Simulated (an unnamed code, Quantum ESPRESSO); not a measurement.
# Thickness dependence of 2H-CrSe2, part 6 of 8

Aim: screening, gap and ionisation potential of 2H-CrSe2 against the number of layers.

Quantum ESPRESSO 7.5; plane-wave DFT, PBE, GBRV ultrasoft pseudopotentials; geometry by the unnamed code with PAW datasets.

So far. Step 13 (Potential by pp.x, 2 layers): The slope in the vacuum is 0.100 eV/Å for an applied 0.10 V/Å, as it should be. Step 14 (Band structure, 2 layers: no field): Along this path the valence top lies at Γ and the conduction bottom at K.

### Step 16. Geometry from the unnamed code, 3 layers

Level of this step: plane-wave DFT, PBE-D3(BJ), unnamed-code PAW (unnamed code).

System of this step: 2H-CrSe2, 3 layers, AA' stacking. The cell holds 9 atoms: 6 Se and 3 Cr. Cell: a = 3.210 Å, b = 3.210 Å, c = 33.406 Å, α = 90.0°, β = 90.0°, γ = 120.0°. It derives from CrSe2. Vacuum lies along c.

Contents of input.yaml:

```yaml
crystal:
  lattice:
    - [3.21, 0.0, 0.0]
    - [-1.605, 2.7799415461, 0.0]
    - [0.0, 0.0, 33.4061754012]
  atoms:
    - { symbol: Se, position: [0.3333333333, 0.6666666667, 0.2544439732] }
    - { symbol: Cr, position: [0.0, 0.0, 0.3033679386] }
    - { symbol: Se, position: [0.3333333333, 0.6666666667, 0.3522919039] }
    - { symbol: Se, position: [0.0, 0.0, 0.4510760347] }
    - { symbol: Cr, position: [0.3333333333, 0.6666666667, 0.5] }
    - { symbol: Se, position: [0.0, 0.0, 0.5489239653] }
    - { symbol: Se, position: [0.3333333333, 0.6666666667, 0.6477080961] }
    - { symbol: Cr, position: [0.0, 0.0, 0.6966320614] }
    - { symbol: Se, position: [0.3333333333, 0.6666666667, 0.7455560268] }
kpoints:
  mp_grid: { grid: [12, 12, 1] }
hamiltonian:
  xc: pbe
  dispersion: d3bj
scf:
  occupations: { method: fermi_dirac, width: 0.05 }
  convergence: { dr2_threshold: 1.0e-08 }
efield:
  axis: 3
  dipole_correction: true
  ramp_position: 0.97
  ramp_width: 0.04
relax:
  f_tol: 0.01
  cell: { fix: [c, alpha, beta] }
output:
  write_potential: true
  write_density: true
  volumetric_format: npy
```

Command:

```console
> dft run input.yaml --threads 4 --pin off --max-ram 16384MiB --backend cpu --events-out ev --progress --plain --runs-dir out
```

Numbers of over 12 decimals in the logs are rounded to 6 here.

What it wrote:

```text
[...]
Crystal: 9 atoms, lattice volume = 298.104 Å³
Basis set: ecut = 420 eV, 5931 PW (Γ), exchange–correlation on 48×48×450 points (8 copies of the dense FFT grid, shifted against one another)
Bands: 83, of which v1, the nominal top of the filled ones, is band 69 counted from 1 (68 counted from 0)
Symmetry: 6 space group operations
k-points: 19 of 144 (time reversal used)
[...]
SCF iter   1: F=—  HF=-42955.051890 eV  |F-HF|=—  |Δ(HF+E_count)|=         —  Δρ=4.47e-3  dr2=2.75e-1  ethr=1.77e-3  p=0.000 e·Å  D=2.57e-4 V/Å  ΔV_dip=-0.01 eV  dr2_dipole=3.68e-6  V_vac-E_F(+/−)=4.33/4.33 eV  ⟨swp⟩=8.1  Hψ=6020  notcnv=0  defer=4
[...]
SCF iter  14: F=-42955.039991 eV  HF=-42955.039991 eV  |F-HF|=5.49e-8  |Δ(HF+E_count)|=   4.60e-8  Δρ=9.98e-7  dr2=5.44e-9  ethr=7.25e-12  p=0.000 e·Å  D=8.11e-6 V/Å  ΔV_dip=-0.00 eV  dr2_dipole=3.30e-11  V_vac-E_F(+/−)=4.77/4.77 eV  ⟨swp⟩=7.4  Hψ=9079  notcnv=0
SCF 1 converged in 14 iterations: F = -42955.039991 eV  dr2 = 5.44e-9
[...]
relax step   1: F+E_penalty+E_count = -42955.03999109 eV  Δ(F+E_penalty+E_count) = +0.000e0 eV  max|allowed force component| = 1.010e0 eV/Å  Δτ_max = 0.0000 Å  P = -3.807 GPa  Ω = 298.104 Å³  fix = [c, alpha, beta]  reactions: c -5.670 GPa  (14 SCF iters, accepted)
Crystal: 9 atoms, lattice volume = 294.868 Å³
Basis set: ecut = 420 eV, 5811 PW (Γ), exchange–correlation on 48×48×450 points (8 copies of the dense FFT grid, shifted against one another)
[...]
SCF iter  15: F=-42955.271544 eV  HF=-42955.271544 eV  |F-HF|=2.95e-9  |Δ(HF+E_count)|=   6.46e-9  Δρ=8.67e-7  dr2=2.72e-9  ethr=7.25e-12  p=0.000 e·Å  D=3.58e-6 V/Å  ΔV_dip=-0.00 eV  dr2_dipole=6.75e-13  V_vac-E_F(+/−)=4.84/4.84 eV  ⟨swp⟩=8.2  Hψ=8756  notcnv=0
SCF 2 converged in 15 iterations: F = -42955.271544 eV  dr2 = 2.72e-9
relax step   2: F+E_penalty+E_count = -42955.27154449 eV  Δ(F+E_penalty+E_count) = -2.316e-1 eV  max|allowed force component| = 3.713e-1 eV/Å  Δτ_max = 0.1928 Å  P = +0.108 GPa  Ω = 294.868 Å³  energy of the carried Pulay correction = +2.716e-4 eV  fix = [c, alpha, beta]  reactions: c +1.097 GPa  (15 SCF iters, accepted)
Crystal: 9 atoms, lattice volume = 288.565 Å³
Basis set: ecut = 420 eV, 5583 PW (Γ), exchange–correlation on 48×48×450 points (8 copies of the dense FFT grid, shifted against one another)
[...]
SCF iter  14: F=-42955.317038 eV  HF=-42955.317038 eV  |F-HF|=7.88e-9  |Δ(HF+E_count)|=   6.97e-9  Δρ=1.11e-6  dr2=7.20e-9  ethr=7.25e-12  p=-0.000 e·Å  D=-1.44e-6 V/Å  ΔV_dip=0.00 eV  dr2_dipole=7.68e-14  V_vac-E_F(+/−)=4.73/4.73 eV  ⟨swp⟩=8.5  Hψ=8725  notcnv=0
SCF 3 converged in 14 iterations: F = -42955.317038 eV  dr2 = 7.20e-9
relax step   3: F+E_penalty+E_count = -42955.31703760 eV  Δ(F+E_penalty+E_count) = -4.549e-2 eV  max|allowed force component| = 7.959e-2 eV/Å  Δτ_max = 0.1933 Å  P = +0.149 GPa  Ω = 288.565 Å³  energy of the carried Pulay correction = +8.095e-4 eV  fix = [c, alpha, beta]  reactions: c -0.369 GPa  (14 SCF iters, accepted)
[...]
relax step   4: F+E_penalty+E_count = -42955.32172717 eV  Δ(F+E_penalty+E_count) = -4.690e-3 eV  max|allowed force component| = 1.288e-2 eV/Å  Δτ_max = 0.0469 Å  P = +0.007 GPa  Ω = 290.900 Å³  energy of the carried Pulay correction = +6.089e-4 eV  fix = [c, alpha, beta]  reactions: c -0.023 GPa  (13 SCF iters, accepted)
[...]
relax step   5: F+E_penalty+E_count = -42955.32174048 eV  Δ(F+E_penalty+E_count) = -1.331e-5 eV  max|allowed force component| = 2.683e-3 eV/Å  Δτ_max = 0.0010 Å  P = -0.002 GPa  Ω = 291.023 Å³  energy of the carried Pulay correction = +5.984e-4 eV  fix = [c, alpha, beta]  reactions: c -0.009 GPa  (7 SCF iters, accepted)
[...]
SCF iter   5: F=-42955.321129 eV  HF=-42955.321129 eV  |F-HF|=1.22e-9  |Δ(HF+E_count)|=   4.29e-9  Δρ=6.98e-7  dr2=2.19e-9  ethr=7.25e-12  p=-0.000 e·Å  D=-4.14e-6 V/Å  ΔV_dip=0.00 eV  dr2_dipole=1.98e-11  V_vac-E_F(+/−)=4.75/4.75 eV  ⟨swp⟩=8.7  Hψ=9879  notcnv=0
SCF 6 converged in 5 iterations: F = -42955.321129 eV  dr2 = 2.19e-9
relax step   6: F+E_penalty+E_count = -42955.32112879 eV  Δ(F+E_penalty+E_count) = +6.117e-4 eV  max|allowed force component| = 2.677e-3 eV/Å  Δτ_max = 0.0000 Å  P = -0.001 GPa  Ω = 291.023 Å³  fix = [c, alpha, beta]  reactions: c -0.007 GPa  stress off target by 1.88e-3 GPa on what of the cell is left free  SCF on the basis re-selected at this cell (its energy is not comparable with the rows above)  (5 SCF iters)
[...]
WARN: The output density's exchange-correlation potential varies sharply where the density is thin. Do not read a vacuum level from v_tot or v_xc, or from such a field of the output density. On a cell that repeats whose density bears no net charge and no dipole along the vacuum's axis use v_es (v_loc + v_h of the components); under efield.dipole_correction with no amplitude use v_es + v_field, which holds any externa [...]
dispersion: the relaxed geometry stands within reach of a switch of an atom's C6, across which e_disp changes (each atom's share, over what another start of this relaxation can change, counted as every distance, over a cell that relax.cell.fix or crystal.periodic holds in part: site 1 (Cr), some 0.23 eV, crossed with farther neighbours; site 4 (Cr), some 0.25 eV, crossed with farther neighbours; site 7 (Cr), some 0.23 eV, crossed with farther neighbours; some 0.72 eV in sum): a start on the other side of the switch can end at another minimum, lower or higher, and the walk did not compare the two: [rest of the remark cut]
SCF converged after 5 iterations
Free energy (F): -42955.321129 eV
[...]
Internal energy: -42955.320984 eV  (E = F + TS)
E sigma→0 (E₀):  -42955.321056 eV
Entropy (-TS):   -0.000145 eV (-0.016 meV/atom)
Fermi energy:    4.847745 eV
Dipole field:    D = 0.000001 V/Å  (p = 0.000001 e·Å, saw-weighted, corrected)
Work function:   Φ+ = 4.7503 eV   Φ− = 4.7503 eV
[...]
--- Forces (eV/Å), atoms counted from 1 ---
  atom   1  Se     0.00000000     0.00000000     0.00109142
  atom   2  Cr     0.00000000    -0.00000000    -0.00267691
  atom   3  Se     0.00000000     0.00000000     0.00192382
  atom   4  Se    -0.00000000    -0.00000000    -0.00077479
  atom   5  Cr     0.00000000     0.00000000     0.00000203
  atom   6  Se    -0.00000000    -0.00000000     0.00080285
  atom   7  Se     0.00000000     0.00000000    -0.00196496
  atom   8  Cr    -0.00000000    -0.00000000     0.00267280
  atom   9  Se     0.00000000     0.00000000    -0.00107833
  max |Σ_I F_I| component: 2.06e-6 eV/Å
--- Stress (GPa, compression-positive) ---
        0.001883       0.000000      -0.000000
        0.000000       0.001883      -0.000000
        0.000000      -0.000000      -0.006737
  P = ⅓ Tr σ = -0.0010 GPa (-0.010 kbar)
--- Band table (eV; the first three rows and the last of 19) ---
  k-point 0: bands = [... 65 lower, 3.5277, 3.9676, 4.4284, 4.5777, 7.2528, 7.2528, 7.2883, 7.2883, ... 10 higher]
  k-point 1: bands = [... 65 lower, 3.6969, 3.9762, 4.4011, 4.4957, 6.8572, 6.8748, 6.9057, 6.9421, ... 10 higher]
  k-point 2: bands = [... 65 lower, 3.6684, 3.9350, 4.1636, 4.2012, 6.1006, 6.1666, 6.2376, 6.2669, ... 10 higher]
  k-point 18: bands = [... 65 lower, 2.6902, 4.3217, 4.3768, 4.4227, 5.1905, 5.1980, 5.1994, 5.8113, ... 10 higher]
--- Relaxed structure (5 steps of the walk, 5 accepted, 1 SCFs on fresh bases) ---
[...]
cell:  # Å, volume = 291.0233 Å³
    - [3.171649, -2.838522918944548e-18, 0]
    - [-1.585825, 2.746729, 0]
    - [0, 0, 33.4061754012]
  atoms:
    - { symbol: Se, position: [0.333333, 0.666667, 0.265482] }
    - { symbol: Cr, position: [0, -2.1701890401338497e-17, 0.312573] }
    - { symbol: Se, position: [0.333333, 0.666667, 0.359635] }
    - { symbol: Se, position: [0, -2.1701890401338543e-17, 0.452972] }
    - { symbol: Cr, position: [0.333333, 0.666667, 0.499999] }
    - { symbol: Se, position: [0, -2.1701890401338546e-17, 0.547027] }
    - { symbol: Se, position: [0.333333, 0.666667, 0.640366] }
    - { symbol: Cr, position: [0, -2.1701890401338466e-17, 0.687428] }
    - { symbol: Se, position: [0.333333, 0.666667, 0.734518] }
```

Run time: 96 s. Hardware: 4 threads of Arm Neoverse V1, shared host; peak memory 1 GiB; 6.3 min of CPU time.

The steps of the relaxation:

```tsv
step	energy less that of the first step (eV)	largest force component (eV/Å)	pressure (GPa)	volume (Å³)
1	0.0000	1.0096	-3.81	298.10
2	-0.2316	0.3713	0.11	294.87
3	-0.2770	0.0796	0.15	288.56
4	-0.2817	0.0129	0.01	290.90
5	-0.2817	0.0027	0.00	291.02
6*	-0.2811	0.0027	0.00	291.02
```

Relaxation steps marked * repeat the geometry before them on a plane-wave basis chosen anew for their cell, so energy and pressure can jump there.

Forces are held to the 6 operations that the run works with; a distortion that breaks them can't arise in this run.

```tsv
cell as run	before	after	change
a (Å)	3.210	3.172	-1.2 %
b (Å)	3.210	3.172	-1.2 %
```

The atoms that moved most (Å, along periodic axes as changes of fractional coordinates times the final cell, across vacuum about the mean position):

```tsv
atom	dx	dy	dz	length
Se1	0.000	0.000	0.369	0.369
Se9	0.000	0.000	-0.369	0.369
Cr2	0.000	0.000	0.308	0.308
Cr8	0.000	0.000	-0.307	0.307
Se3	0.000	0.000	0.245	0.245
Se7	0.000	0.000	-0.245	0.245
Se6	0.000	0.000	-0.063	0.063
Se4	0.000	0.000	0.063	0.063
```

This step gave:

```
free energy                                                      : -42955.3211 eV
energy at zero smearing                                          : -42955.3211 eV
Fermi energy                                                     : 4.848 eV
gap by band count                                                : 0.6128 eV
dipole along the normal                                          : 1.32e-6 e·Å
vacuum level at the upper face over a Fermi level inside the gap : 4.750 eV
vacuum level at the lower face over a Fermi level inside the gap : 4.750 eV
```

### Step 17. SCF with pw.x, 3 layers: no field

Level of this step: plane-wave DFT, PBE, GBRV ultrasoft pseudopotentials (Quantum ESPRESSO 7.5).

Contents of n3.f0.in:

```
&control
  prefix = 'n3.f0'
  outdir = './out'
  pseudo_dir = './pseudo'
  calculation = 'scf'
  tprnfor = .true.
  tefield = .true.
  dipfield = .true.
/
&system
  ibrav = 0
  nat = 9
  ntyp = 2
  ecutwfc = 40
  ecutrho = 200
  occupations = 'smearing'
  smearing = 'fd'
  degauss = 0.004
  edir = 3
  emaxpos = 0.97
  eopreg = 0.04
  eamp = 0.0
  nbnd = 43
/
&electrons
  conv_thr = 1e-09
  mixing_beta = 0.4
  electron_maxstep = 120
  mixing_mode = 'plain'
/
ATOMIC_SPECIES
  Se  78.9710  se_pbe_v1.uspp.F.UPF
  Cr  51.9961  cr_pbe_v1.5.uspp.F.UPF
CELL_PARAMETERS angstrom
  3.17164928769214 -0.00000000000000 0.00000000000000
  -1.58582464384607 2.74672885503621 -0.00000000000000
  0.00000000000000 -0.00000000000000 33.40617540120000
ATOMIC_POSITIONS crystal
  Se  0.333333333333 0.666666666667 0.265482455985
  Cr  0.000000000000 -0.000000000000 0.312572959842
  Se  0.333333333333 0.666666666667 0.359634748152
  Se  -0.000000000000 -0.000000000000 0.452971727244
  Cr  0.333333333333 0.666666666667 0.499999392602
  Se  -0.000000000000 -0.000000000000 0.547027063287
  Se  0.333333333333 0.666666666667 0.640365882811
  Cr  0.000000000000 -0.000000000000 0.687427641928
  Se  0.333333333333 0.666666666667 0.734518128148
K_POINTS automatic
  12 12 1 0 0 0
```

Command:

```console
> OMP_NUM_THREADS=1 mpirun -n 4 pw.x -nk 4 -in n3.f0.in > n3.f0.out
```

What it wrote:

```text
[banner, memory and clock lines left out]
Program PWSCF v.7.5 starts
[...]
number of electrons       =        78.00
     number of Kohn-Sham states=           43
     kinetic-energy cutoff     =      40.0000  Ry
     charge density cutoff     =     200.0000  Ry
[...]
number of k points=    74  Fermi-Dirac smearing, width (Ry)=  0.0040
[...]
Dense  grid:    94071 G-vectors     FFT dimensions: (  27,  27, 288)
[...]
negative rho (up, down):  9.492E-03 0.000E+00
[...]
Starting wfcs are   54 randomized atomic wfcs
[...]
negative rho (up, down):  1.086E-02 0.000E+00
[...]
estimated scf accuracy    <       1.87142163 Ry
[...]
negative rho (up, down):  9.803E-03 0.000E+00
[...]
estimated scf accuracy    <      12.33570472 Ry
[...]
negative rho (up, down):  9.805E-03 0.000E+00
[...]
estimated scf accuracy    <       0.71705116 Ry
[...]
negative rho (up, down):  9.885E-03 0.000E+00
[...]
estimated scf accuracy    <       0.29890768 Ry
[...]
negative rho (up, down):  9.828E-03 0.000E+00
[...]
estimated scf accuracy    <       0.09000520 Ry
[...]
negative rho (up, down):  9.752E-03 0.000E+00
[...]
estimated scf accuracy    <       0.06073164 Ry
[...]
negative rho (up, down):  9.653E-03 0.000E+00
[...]
estimated scf accuracy    <       0.05049111 Ry
[...]
negative rho (up, down):  9.593E-03 0.000E+00
[...]
estimated scf accuracy    <       0.01905888 Ry
[...]
negative rho (up, down):  9.583E-03 0.000E+00
[...]
estimated scf accuracy    <       0.00398005 Ry
[...]
negative rho (up, down):  9.591E-03 0.000E+00
[...]
estimated scf accuracy    <       0.00056497 Ry
[...]
negative rho (up, down):  9.594E-03 0.000E+00
[...]
estimated scf accuracy    <       0.00029663 Ry
[...]
negative rho (up, down):  9.596E-03 0.000E+00
[...]
estimated scf accuracy    <       0.00014019 Ry
[...]
negative rho (up, down):  9.599E-03 0.000E+00
[...]
estimated scf accuracy    <       0.00001563 Ry
[...]
negative rho (up, down):  9.598E-03 0.000E+00
[...]
estimated scf accuracy    <       0.00002633 Ry
[...]
negative rho (up, down):  9.597E-03 0.000E+00
[...]
estimated scf accuracy    <       0.00001139 Ry
[...]
negative rho (up, down):  9.597E-03 0.000E+00
[...]
estimated scf accuracy    <       0.00000271 Ry
[...]
negative rho (up, down):  9.597E-03 0.000E+00
[...]
estimated scf accuracy    <       0.00000050 Ry
[...]
negative rho (up, down):  9.597E-03 0.000E+00
[...]
estimated scf accuracy    <       0.00000235 Ry
[...]
negative rho (up, down):  9.597E-03 0.000E+00
[...]
estimated scf accuracy    <       0.00000028 Ry
[...]
negative rho (up, down):  9.597E-03 0.000E+00
[...]
estimated scf accuracy    <       0.00000013 Ry
[...]
negative rho (up, down):  9.597E-03 0.000E+00
[...]
estimated scf accuracy    <       0.00000007 Ry
[...]
negative rho (up, down):  9.597E-03 0.000E+00
[...]
estimated scf accuracy    <       0.00000004 Ry
[...]
negative rho (up, down):  9.597E-03 0.000E+00
[...]
estimated scf accuracy    <       0.00000002 Ry
[...]
negative rho (up, down):  9.597E-03 0.000E+00
[...]
Total length         60.6034 bohr
[...]
estimated scf accuracy    <          3.5E-09 Ry
[...]
negative rho (up, down):  9.597E-03 0.000E+00
[...]
Computed dipole along edir(3) :
        Dipole               -0.0000 Ry au,         -0.0001 Debye
        Dipole field         -0.0000 Ry au,
        Potential amp.        0.0000 Ry
        Total length         60.6034 bohr
[...]
the Fermi energy is     3.6720 ev
!    total energy              =    -788.40539021 Ry
     estimated scf accuracy    <          6.1E-10 Ry
     smearing contrib. (-TS)   =      -0.00002102 Ry
     internal energy E=F+TS    =    -788.40536919 Ry
[...]
one-electron contribution =   -5822.74726753 Ry
     hartree contribution      =    2925.51983562 Ry
     xc contribution           =    -245.85782564 Ry
     ewald contribution        =    2354.67988837 Ry
     electric field correction =       0.00000000 Ry
     convergence has been achieved in  25 iterations
     negative rho (up, down):  9.597E-03 0.000E+00
[...]
Total force =     0.008125     Total SCF correction =     0.000066
[...]
```

Numbers from this step:

| Item | Value |
| --- | --- |
| free energy | -10726.8018 eV |
| energy at zero smearing | -10726.8017 eV |
| Fermi energy | 3.672 eV |
| dipole along the normal | -2.08e-5 e·Å |
| valence top, on the run's zero | 3.407 eV |
| conduction bottom, on the run's zero | 4.017 eV |
| gap by band count | 0.6101 eV |

### Step 18. Electrostatic potential, 3 layers

Contents of n3.f0.pot.in:

```
&inputpp
  prefix = 'n3.f0'
  outdir = './out'
  filplot = 'n3.f0.pot.dat'
  plot_num = 11
/
```

Command:

```console
> OMP_NUM_THREADS=1 mpirun -n 4 pp.x -in n3.f0.pot.in > n3.f0.pot.out
```

Numbers from this step:

```
slope of the potential above                                          : 4.38e-5 eV/Å
upper vacuum line continued to the top atoms, over the valence top    : 5.019 eV
slope of the potential below                                          : -2.95e-5 eV/Å
lower vacuum line continued to the bottom atoms, over the valence top : 5.018 eV
vacuum level at the upper face over the valence top of the mesh       : 5.019 eV
vacuum level at the lower face over the valence top of the mesh       : 5.019 eV
```

(Continued in part 7 of 8.)

[Logs are printed without paths, hosts, clocks, repeated set-up lines and the standing remarks that a program may print on its own settings, such as how far it seeks lower states.]

[Hosts, paths, dates, database ids (printed as entryN), source tags and the programs' standing remarks are cut or masked in the printed files.]

[Maps of the electrostatic potential energy from the unnamed code leave out the sawtooth potential of an applied field or a dipole correction, so their vacuum need not be flat; planar profiles and work functions include it.]
